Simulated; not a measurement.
## Simulated STM of Ir(211)

Aim: Tersoff-Hamann images and vacuum spectra of Ir(211).

Program: an electronic-structure code. Level of theory: plane-wave DFT, PBE-D3(BJ), built-in PAW, in the first sound run; inputs show where later runs differ. Results are calculated unless marked as measured.

### Step 1. Set-up

The cell holds 12 atoms: 12 Ir. Its edges and angles: a = 2.715 Å, b = 6.651 Å, c = 25.622 Å, α = 90.0°, β = 90.0°, γ = 90.0°. Vacuum lies along c.

### Step 2. Relaxing the slab

The structure is relaxed first, because levels and dipoles at a surface follow the positions of the outer atoms.

input.yaml reads:

```yaml
crystal:
  lattice:
    - [2.71529004, 0.0, 0.0]
    - [0.0, 6.6510751, 0.0]
    - [0.0, 0.0, 25.6222038946]
  atoms:
    - { symbol: Ir, position: [0.5, 0.0, 0.3317435157] }
    - { symbol: Ir, position: [0.0, 0.66666667, 0.3623356038] }
    - { symbol: Ir, position: [0.5, 0.33333333, 0.3929276918] }
    - { symbol: Ir, position: [0.0, 0.0, 0.4235197799] }
    - { symbol: Ir, position: [0.5, 0.66666667, 0.4541118679] }
    - { symbol: Ir, position: [0.0, 0.33333333, 0.484703956] }
    - { symbol: Ir, position: [0.5, 0.0, 0.515296044] }
    - { symbol: Ir, position: [0.0, 0.66666667, 0.5458881321] }
    - { symbol: Ir, position: [0.5, 0.33333333, 0.5764802201] }
    - { symbol: Ir, position: [0.0, 0.0, 0.6070723082] }
    - { symbol: Ir, position: [0.5, 0.66666667, 0.6376643962] }
    - { symbol: Ir, position: [0.0, 0.33333333, 0.6682564843] }
kpoints:
  mp_grid: { grid: [10, 4, 1] }
hamiltonian:
  xc: pbe
  dispersion: d3bj
scf:
  occupations: { method: fermi_dirac, width: 0.1 }
  convergence: { dr2_threshold: 1.0e-08 }
efield:
  axis: 3
  dipole_correction: true
  ramp_position: 0.97
  ramp_width: 0.06
relax:
  f_tol: 0.015
  max_steps: 90
  constraints: [{ sites: [0, 1, 2, 3] }]
output:
  write_potential: true
  write_density: true
  volumetric_format: npy
```

Run with:

```
$ dft run input.yaml --threads 4 --pin off --max-ram 6144MiB --backend cpu --events-out ev --progress --plain --runs-dir out
```

Numbers of over 12 decimals in the logs are rounded to 6 here.

The program printed:

```text
Engine: dft, x86_64-unknown-linux-gnu
Pseudopotentials: kind: paw
Pseudopotential: Ir, paw, valence charge 17, recommended cutoff 420 eV (normal), Ir.paw
Functional definition: PBE
  parameter kappa = 0.804
  parameter beta = 0.066725
  exchange = pbe_x(kappa = kappa, mu = beta*pi^2/3)
  correlation = pbe_c(beta = beta)
Crystal: 12 atoms, lattice volume = 462.727 Å³
Basis set: ecut = 420 eV, 9099 PW (Γ), exchange–correlation on 40×90×360 points (8 copies of the dense FFT grid, shifted against one another)
Bands: 123, of which v1, the nominal top of the filled ones, is band 102 counted from 1 (101 counted from 0)
Symmetry: 2 space group operations
k-points: 18 of 40 (time reversal used)
Non-local potential: Ir, projectors of the file, l = 0: 3, l = 1: 2, l = 2: 2, l = 3: 1
PAW form: soft (Blöchl's): semilocal exchange-correlation on the pseudo side does not see the compensation charge
PAW one-centre angular grid: Ir, 590 points (default); XC on 64 Gauss nodes
Initial density: superposition of atomic densities (neutral atoms: chi_scale 0, normalization atom), corrected by the library's trained network
Initial wavefunctions: pseudopotential atomic-orbital guess
Functional: x = pbe(κ = 0.804, μ = 0.219515), c = pbe(β = 0.066725)
SCF iter   1: F=—  HF=-143224.173210 eV  |F-HF|=—  |Δ(HF+E_count)|=         —  Δρ=8.38e-3  dr2=2.62e0  ethr=1.77e-3  p=0.000 e·Å  D=2.34e-10 V/Å  ΔV_dip=-0.00 eV  dr2_dipole=1.81e-7  V_vac-E_F(+/−)=4.94/4.94 eV  ⟨swp⟩=7.6  Hψ=9404  notcnv=0  defer=24
efield: sawtooth ramp at fractional position 0.9700 (set: `efield.ramp_position`, or a place that a band, a saddle search or an elastic batch's reference lends), width 0.0600; the density the first Hamiltonian is built on has a dipole p = 0.000 e·Å; the dipole correction subtracts the counter field D = 2.34e-10 V/Å, which shifts the + side's vacuum level by -0.00 eV against the − side's; the planar-averaged density in the ramp window peaks in size at 4.5e-6 e/Å³
preconditioner: auto → LDOS  [metal: Δε(μ)=0.012 eV  Ē_g=6.106 eV  σ=0.100 eV  W_gap=0.03  n_scr=84 (ndim 8)  ℏωp=17.9 eV  f_vac=0.566  D(μ)=13.65/eV (n_scr^D=74)  β→1.0]
SCF iter   2: F=—  HF=-143224.123296 eV  |F-HF|=—  |Δ(HF+E_count)|=   4.99e-2  Δρ=2.37e-3  dr2=3.05e-2  ethr=1.28e-3  p=-0.000 e·Å  D=-6.33e-6 V/Å  ΔV_dip=0.00 eV  dr2_dipole=3.78e-7  V_vac-E_F(+/−)=5.23/5.23 eV  ⟨swp⟩=2.1  Hψ=2632  notcnv=0  defer=43
SCF iter   3: F=—  HF=-143224.120066 eV  |F-HF|=—  |Δ(HF+E_count)|=   3.23e-3  Δρ=9.68e-4  dr2=1.17e-2  ethr=1.50e-5  p=-0.000 e·Å  D=-6.19e-7 V/Å  ΔV_dip=0.00 eV  dr2_dipole=4.03e-10  V_vac-E_F(+/−)=5.25/5.25 eV  ⟨swp⟩=3.0  Hψ=4397  notcnv=0  defer=49
SCF iter   4: F=—  HF=-143224.117852 eV  |F-HF|=—  |Δ(HF+E_count)|=   2.21e-3  Δρ=2.89e-4  dr2=8.68e-4  ethr=5.74e-6  p=-0.000 e·Å  D=-3.81e-7 V/Å  ΔV_dip=0.00 eV  dr2_dipole=4.14e-10  V_vac-E_F(+/−)=5.27/5.27 eV  ⟨swp⟩=2.0  Hψ=3192  notcnv=0  defer=49
SCF iter   5: F=—  HF=-143224.117694 eV  |F-HF|=—  |Δ(HF+E_count)|=   1.58e-4  Δρ=7.41e-5  dr2=7.73e-5  ethr=4.25e-7  p=-0.000 e·Å  D=-2.46e-7 V/Å  ΔV_dip=0.00 eV  dr2_dipole=2.36e-10  V_vac-E_F(+/−)=5.27/5.27 eV  ⟨swp⟩=2.9  Hψ=4136  notcnv=0  defer=49
SCF iter   6: F=—  HF=-143224.117579 eV  |F-HF|=—  |Δ(HF+E_count)|=   1.15e-4  Δρ=3.39e-5  dr2=1.44e-5  ethr=3.79e-8  p=-0.000 e·Å  D=-1.03e-7 V/Å  ΔV_dip=0.00 eV  dr2_dipole=1.14e-13  V_vac-E_F(+/−)=5.28/5.28 eV  ⟨swp⟩=2.0  Hψ=3318  notcnv=0  defer=49
SCF iter   7: F=—  HF=-143224.117114 eV  |F-HF|=—  |Δ(HF+E_count)|=   4.65e-4  Δρ=1.52e-5  dr2=1.95e-6  ethr=7.08e-9  p=-0.000 e·Å  D=-1.16e-8 V/Å  ΔV_dip=0.00 eV  dr2_dipole=4.79e-12  V_vac-E_F(+/−)=5.28/5.28 eV  ⟨swp⟩=2.1  Hψ=3244  notcnv=0  defer=49
SCF iter   8: F=—  HF=-143224.117115 eV  |F-HF|=—  |Δ(HF+E_count)|=   1.06e-6  Δρ=5.39e-6  dr2=3.91e-7  ethr=9.56e-10  p=-0.000 e·Å  D=-7.90e-9 V/Å  ΔV_dip=0.00 eV  dr2_dipole=5.44e-14  V_vac-E_F(+/−)=5.29/5.29 eV  ⟨swp⟩=3.0  Hψ=3901  notcnv=0  defer=49
SCF iter   9: F=—  HF=-143224.117116 eV  |F-HF|=—  |Δ(HF+E_count)|=   1.51e-7  Δρ=2.21e-6  dr2=2.65e-8  ethr=1.92e-10  p=-0.000 e·Å  D=-8.77e-9 V/Å  ΔV_dip=0.00 eV  dr2_dipole=8.52e-16  V_vac-E_F(+/−)=5.29/5.29 eV  ⟨swp⟩=2.2  Hψ=3230  notcnv=0  defer=49
SCF iter  10: F=-143224.117116 eV  HF=-143224.117116 eV  |F-HF|=2.10e-8  |Δ(HF+E_count)|=   8.07e-8  Δρ=6.99e-7  dr2=3.88e-9  ethr=4.90e-12  p=-0.000 e·Å  D=-1.46e-9 V/Å  ΔV_dip=0.00 eV  dr2_dipole=5.03e-16  V_vac-E_F(+/−)=5.29/5.29 eV  ⟨swp⟩=10.4  Hψ=15867  notcnv=0
SCF 1 converged in 10 iterations: F = -143224.117116 eV  dr2 = 3.88e-9
  greatest PAW one-centre occupation: 1.000 electrons in one spin orbital (limit 2), on the Ir atom at site 5 (counted from 0), in its partial waves of l = 0
relax step   1: F+E_penalty+E_count = -143224.11711562 eV  Δ(F+E_penalty+E_count) = +0.000e0 eV  max|allowed force component| = 1.187e0 eV/Å  Δτ_max = 0.0000 Å  (10 SCF iters, accepted)
Initial density: handed on by an earlier stage of this run
Initial wavefunctions: those handed on with the density
iter 1 solved again at ethr=1.15e-3 eV; its pass at ethr=3.10e-3 eV (dr2=2.34e0 eV) is discarded
SCF iter   1: F=—  HF=-143224.297477 eV  |F-HF|=—  |Δ(HF+E_count)|=         —  Δρ=9.50e-3  dr2=1.81e0  ethr=1.15e-3  p=0.000 e·Å  D=1.29e-7 V/Å  ΔV_dip=-0.00 eV  dr2_dipole=5.33e-1  V_vac-E_F(+/−)=5.27/5.27 eV  ⟨swp⟩=1.4  Hψ=7441  notcnv=0  defer=52
efield: sawtooth ramp at fractional position 0.9700 (set: `efield.ramp_position`, or a place that a band, a saddle search or an elastic batch's reference lends), width 0.0600; the density the first Hamiltonian is built on has a dipole p = 0.000 e·Å; the dipole correction subtracts the counter field D = 1.29e-7 V/Å, which shifts the + side's vacuum level by -0.00 eV against the − side's; the planar-averaged density in the ramp window peaks in size at 3.1e-6 e/Å³
preconditioner: auto → LDOS  [metal: Δε(μ)=0.027 eV  Ē_g=6.250 eV  σ=0.100 eV  W_gap=0.07  n_scr=84 (ndim 8)  ℏωp=17.9 eV  f_vac=0.572  D(μ)=13.57/eV (n_scr^D=74)  β→1.0]
SCF iter   2: F=—  HF=-143224.247420 eV  |F-HF|=—  |Δ(HF+E_count)|=   5.01e-2  Δρ=3.47e-3  dr2=8.31e-2  ethr=8.85e-4  p=0.006 e·Å  D=2.40e-3 V/Å  ΔV_dip=-0.06 eV  dr2_dipole=2.05e-3  V_vac-E_F(+/−)=5.20/5.27 eV  ⟨swp⟩=2.6  Hψ=3427  notcnv=0  defer=52
SCF iter   3: F=—  HF=-143224.237478 eV  |F-HF|=—  |Δ(HF+E_count)|=   9.94e-3  Δρ=2.08e-3  dr2=4.93e-2  ethr=4.07e-5  p=0.001 e·Å  D=2.93e-4 V/Å  ΔV_dip=-0.01 eV  dr2_dipole=6.81e-4  V_vac-E_F(+/−)=5.26/5.27 eV  ⟨swp⟩=2.7  Hψ=4350  notcnv=0  defer=52
[...]
SCF iter  10: F=-143224.243079 eV  HF=-143224.243079 eV  |F-HF|=4.42e-9  |Δ(HF+E_count)|=   2.33e-8  Δρ=5.28e-7  dr2=2.40e-9  ethr=4.90e-12  p=-0.002 e·Å  D=-9.16e-4 V/Å  ΔV_dip=0.02 eV  dr2_dipole=2.78e-10  V_vac-E_F(+/−)=5.29/5.27 eV  ⟨swp⟩=10.0  Hψ=15105  notcnv=0
SCF 3 converged in 10 iterations: F = -143224.243079 eV  dr2 = 2.40e-9
relax step   3: F+E_penalty+E_count = -143224.24307944 eV  Δ(F+E_penalty+E_count) = -1.929e-2 eV  max|allowed force component| = 5.217e-1 eV/Å  Δτ_max = 0.0732 Å  (10 SCF iters, accepted)
[...]
relax step   4: F+E_penalty+E_count = -143224.26831974 eV  Δ(F+E_penalty+E_count) = -2.524e-2 eV  max|allowed force component| = 7.476e-2 eV/Å  Δτ_max = 0.0342 Å  (8 SCF iters, accepted)
SCF iter   1: F=—  HF=-143224.269793 eV  |F-HF|=—  |Δ(HF+E_count)|=         —  Δρ=6.71e-4  dr2=2.28e-3  ethr=2.43e-5  p=-0.002 e·Å  D=-7.62e-4 V/Å  ΔV_dip=0.02 eV  dr2_dipole=1.32e-4  V_vac-E_F(+/−)=5.28/5.26 eV  ⟨swp⟩=2.2  Hψ=4030  notcnv=0  defer=52
efield: sawtooth ramp at fractional position 0.9700 (set: `efield.ramp_position`, or a place that a band, a saddle search or an elastic batch's reference lends), width 0.0600; the density the first Hamiltonian is built on has a dipole p = -0.002 e·Å; the dipole correction subtracts the counter field D = -7.62e-4 V/Å, which shifts the + side's vacuum level by +0.02 eV against the − side's; the planar-averaged density in the ramp window peaks in size at 2.3e-6 e/Å³
preconditioner: auto → LDOS  [metal: Δε(μ)=0.002 eV  Ē_g=6.222 eV  σ=0.100 eV  W_gap=0.01  n_scr=84 (ndim 8)  ℏωp=17.9 eV  f_vac=0.570  D(μ)=13.62/eV (n_scr^D=74)  β→1.0]
SCF iter   2: F=—  HF=-143224.269559 eV  |F-HF|=—  |Δ(HF+E_count)|=   2.34e-4  Δρ=1.65e-4  dr2=1.65e-4  ethr=1.12e-6  p=-0.002 e·Å  D=-6.94e-4 V/Å  ΔV_dip=0.02 eV  dr2_dipole=6.35e-6  V_vac-E_F(+/−)=5.28/5.26 eV  ⟨swp⟩=2.0  Hψ=3542  notcnv=0  defer=52
SCF iter   3: F=—  HF=-143224.269533 eV  |F-HF|=—  |Δ(HF+E_count)|=   2.59e-5  Δρ=8.78e-5  dr2=7.99e-5  ethr=8.10e-8  p=-0.002 e·Å  D=-7.33e-4 V/Å  ΔV_dip=0.02 eV  dr2_dipole=1.52e-6  V_vac-E_F(+/−)=5.28/5.26 eV  ⟨swp⟩=2.1  Hψ=3676  notcnv=0  defer=52
SCF iter   4: F=—  HF=-143224.269452 eV  |F-HF|=—  |Δ(HF+E_count)|=   8.07e-5  Δρ=2.24e-5  dr2=4.51e-6  ethr=3.92e-8  p=-0.002 e·Å  D=-7.44e-4 V/Å  ΔV_dip=0.02 eV  dr2_dipole=4.94e-7  V_vac-E_F(+/−)=5.28/5.26 eV  ⟨swp⟩=3.2  Hψ=4226  notcnv=0  defer=52
SCF iter   5: F=—  HF=-143224.268963 eV  |F-HF|=—  |Δ(HF+E_count)|=   4.89e-4  Δρ=5.51e-6  dr2=1.82e-7  ethr=2.21e-9  p=-0.002 e·Å  D=-7.58e-4 V/Å  ΔV_dip=0.02 eV  dr2_dipole=1.43e-8  V_vac-E_F(+/−)=5.28/5.26 eV  ⟨swp⟩=2.3  Hψ=3828  notcnv=0  defer=52
SCF iter   6: F=—  HF=-143224.268964 eV  |F-HF|=—  |Δ(HF+E_count)|=   3.55e-7  Δρ=2.46e-6  dr2=6.89e-8  ethr=8.92e-11  p=-0.002 e·Å  D=-7.63e-4 V/Å  ΔV_dip=0.02 eV  dr2_dipole=4.99e-9  V_vac-E_F(+/−)=5.28/5.26 eV  ⟨swp⟩=3.3  Hψ=4668  notcnv=0  defer=52
SCF iter   7: F=-143224.268964 eV  HF=-143224.268964 eV  |F-HF|=1.00e-8  |Δ(HF+E_count)|=   8.07e-8  Δρ=9.04e-7  dr2=7.95e-9  ethr=4.90e-12  p=-0.002 e·Å  D=-7.68e-4 V/Å  ΔV_dip=0.02 eV  dr2_dipole=5.29e-10  V_vac-E_F(+/−)=5.28/5.26 eV  ⟨swp⟩=8.3  Hψ=16145  notcnv=0
SCF 5 converged in 7 iterations: F = -143224.268964 eV  dr2 = 7.95e-9
relax step   5: F+E_penalty+E_count = -143224.26896365 eV  Δ(F+E_penalty+E_count) = -6.439e-4 eV  max|allowed force component| = 1.196e-2 eV/Å  Δτ_max = 0.0142 Å  (7 SCF iters, accepted)
NSCF: frozen V_eff on 18 k-points
the band table was solved once a step of the walk had ended and its energy, with any forces and stress, was formed, with the checks that follow a solve (11085 applications of the Hamiltonian). They found nothing against the state; the energy, forces and stress were not computed again (output.eigenvalues in the input reference)
WARN: The output density's exchange-correlation potential varies sharply where the density is thin. Do not read a vacuum level from v_tot or v_xc, or from such a field of the output density. On a cell that repeats whose density bears no net charge and no dipole along the vacuum's axis use v_es (v_loc + v_h of the components); under efield.dipole_correction with no amplitude use v_es + v_field, which holds any externa [...]
SCF converged after 7 iterations
Free energy (F): -143224.268964 eV
Harris-Foulkes:  -143224.268964 eV  (|F-HF|=1.00e-8)
Internal energy: -143223.818831 eV  (E = F + TS)
E sigma→0 (E₀):  -143224.043897 eV
Entropy (-TS):   -0.450133 eV (-37.511 meV/atom)
Fermi energy:    6.091865 eV
Dipole field:    D = -0.000748 V/Å  (p = -0.001913 e·Å, saw-weighted, corrected)
Work function:   Φ+ = 5.2808 eV   Φ− = 5.2616 eV
Levels:          The Fermi level and band energies are counted from a zero that moves with the ramp; work functions are not
--- Per-component energies (eV) ---
  E_band       = -4938.112221
  E_kinetic    = 7463.558004
  E_local      = -372457.887269  (includes V_loc(G=0)·N_el)
  E_nonlocal   = 876.757963
  E_hartree    = 182775.812432
  E_xc         = -3206.378239
  E_vxc        = -3588.318431  (∫ρ·V_xc dr)
  E_paw        = -110681.681062  (= ΣΔE_a)
  E_vpaw       = -2783.849023  (= ΣTr[D̂ρ^β])
  E_aug_tail   = 0.000681  (compensation charges beyond the density's cutoff)
  E_efield     = 0.000001  (sawtooth field / dipole correction)
  E_vefield    = -0.003650  (∫n·V_field dr)
  E_ewald      = 152012.546613
  E_disp       = -6.547954  (pairwise vdW)
  E_smearing   = -0.450133  (= −TS)
  E_closure    = 0.000000  (closes the sum)
  Σ components = -143224.268964   (vs F -143224.268964, Δ=0.00e0)
--- Forces (eV/Å), atoms counted from 1 ---
  atom   1  Ir     0.00000000    -0.47009200     1.19199521
  atom   2  Ir     0.00000000     0.28854091     0.13602615
  atom   3  Ir    -0.00000000     0.16497891    -0.90575471
  atom   4  Ir    -0.00000000     0.01706116    -0.42739630
  atom   5  Ir    -0.00000000     0.00835097     0.00753104
  atom   6  Ir    -0.00000000     0.00642259    -0.00439362
  atom   7  Ir     0.00000000     0.00263517    -0.00198346
  atom   8  Ir     0.00000000    -0.01065133    -0.00822260
  atom   9  Ir     0.00000000    -0.00127466     0.00975893
  atom  10  Ir    -0.00000000    -0.00417517     0.01195648
  atom  11  Ir     0.00000000     0.00820747    -0.00956840
  atom  12  Ir     0.00000000    -0.00999083     0.00001811
  max |Σ_I F_I| component: 3.32e-5 eV/Å
--- Band table (eV; the first three rows and the last of 18) ---
  k-point 0: bands = [... 98 lower, 5.2766, 5.3673, 5.4727, 5.6903, 5.7595, 6.0608, 6.0899, 6.3240, ... 17 higher]
  k-point 1: bands = [... 98 lower, 5.3923, 5.4389, 5.6530, 5.6606, 5.9342, 5.9536, 6.0219, 6.1408, ... 17 higher]
  k-point 2: bands = [... 98 lower, 5.3896, 5.6616, 5.7060, 5.8332, 5.8493, 5.9573, 5.9695, 6.1564, ... 17 higher]
  k-point 17: bands = [... 98 lower, 6.3820, 6.4211, 6.8384, 6.8635, 6.9635, 7.0499, 7.2299, 7.2740, ... 17 higher]
--- Relaxed structure (5 steps of the walk, 5 accepted, 0 SCFs on fresh bases) ---
  F+E_penalty+E_count = -143224.26896365 eV   max|allowed force component| = 1.196e-2 eV/Å
  atoms:
    - { symbol: Ir, position: [0.500000, 0.0, 0.331744] }
    - { symbol: Ir, position: [0.0, 0.666667, 0.362336] }
    - { symbol: Ir, position: [0.500000, 0.33333333, 0.392928] }
    - { symbol: Ir, position: [0.0, 0.0, 0.423520] }
    - { symbol: Ir, position: [0.500000, 0.662160, 0.453669] }
    - { symbol: Ir, position: [-3.686234515905133e-19, 0.328999, 0.484352] }
    - { symbol: Ir, position: [0.500000, -0.00043648, 0.515136] }
    - { symbol: Ir, position: [-2.4292164621489074e-18, 0.668121, 0.543569] }
    - { symbol: Ir, position: [0.500000, 0.329111, 0.574793] }
    - { symbol: Ir, position: [2.655621153133703e-18, -0.00378487, 0.609607] }
    - { symbol: Ir, position: [0.500000, 0.665062, 0.634465] }
    - { symbol: Ir, position: [-5.847281433280498e-18, 0.341482, 0.662675] }
```

Elapsed: 1.9 min, on 4 threads of AMD EPYC 7R13 (Zen 3), shared host; peak memory 1.7 GiB.

The steps of the relaxation:

| step | energy less that of the first step (eV) | largest force component (eV/Å) |
| --- | --- | --- |
| 1 | 0.0000 | 1.1872 |
| 2 | -0.1067 | 0.9472 |
| 3 | -0.1260 | 0.5217 |
| 4 | -0.1512 | 0.0748 |
| 5 | -0.1518 | 0.0120 |

Forces are held to the 2 operations that the run works with; a distortion that breaks them can't arise in this run.

The atoms that moved most (Å):

```csv
atom,dx,dy,dz,length
Ir12,0.000,0.054,-0.143,0.153
Ir11,0.000,-0.011,-0.082,0.083
Ir10,0.000,-0.025,0.065,0.070
Ir8,0.000,0.010,-0.059,0.060
Ir9,0.000,-0.028,-0.043,0.052
Ir5,0.000,-0.030,-0.011,0.032
Ir6,0.000,-0.029,-0.009,0.030
Ir7,0.000,-0.003,-0.004,0.005
```

Final coordinates:

```cif
data_structure
_symmetry_space_group_name_H-M 'P 1'
_symmetry_Int_Tables_number 1
_cell_length_a 2.7153
_cell_length_b 6.6511
_cell_length_c 25.6222
_cell_angle_alpha 90.000
_cell_angle_beta 90.000
_cell_angle_gamma 90.000
_cell_volume 462.73
loop_
_atom_site_label
_atom_site_type_symbol
_atom_site_fract_x
_atom_site_fract_y
_atom_site_fract_z
_atom_site_occupancy
Ir1 Ir 0.50000 0.00000 0.33174 1
Ir2 Ir 0.00000 0.66667 0.36234 1
Ir3 Ir 0.50000 0.33333 0.39293 1
Ir4 Ir 0.00000 0.00000 0.42352 1
Ir5 Ir 0.50000 0.66216 0.45367 1
Ir6 Ir 0.00000 0.32900 0.48435 1
Ir7 Ir 0.50000 0.99956 0.51514 1
Ir8 Ir 0.00000 0.66812 0.54357 1
Ir9 Ir 0.50000 0.32911 0.57479 1
Ir10 Ir 0.00000 0.99622 0.60961 1
Ir11 Ir 0.50000 0.66506 0.63447 1
Ir12 Ir 0.00000 0.34148 0.66268 1
```

This step gave:

```
energy at zero smearing   : -143224.0439 eV
work function, upper face : 5.281 eV
dipole along the normal   : -0.001913 e·Å
```

The relaxation took 5 steps and lowered the energy by 0.15 eV; the largest force on the free atoms ends at 0.012 eV/Å.

The work function of the upper face is 5.28 eV.

[end of part 1 of 4]

[Logs are printed without paths, hosts, clocks, repeated set-up lines and the standing remarks that a program may print on its own settings, such as how far it seeks lower states.]

[Hosts, paths, dates, database ids (printed as entryN), source tags and the programs' standing remarks are cut or masked in the printed files.]
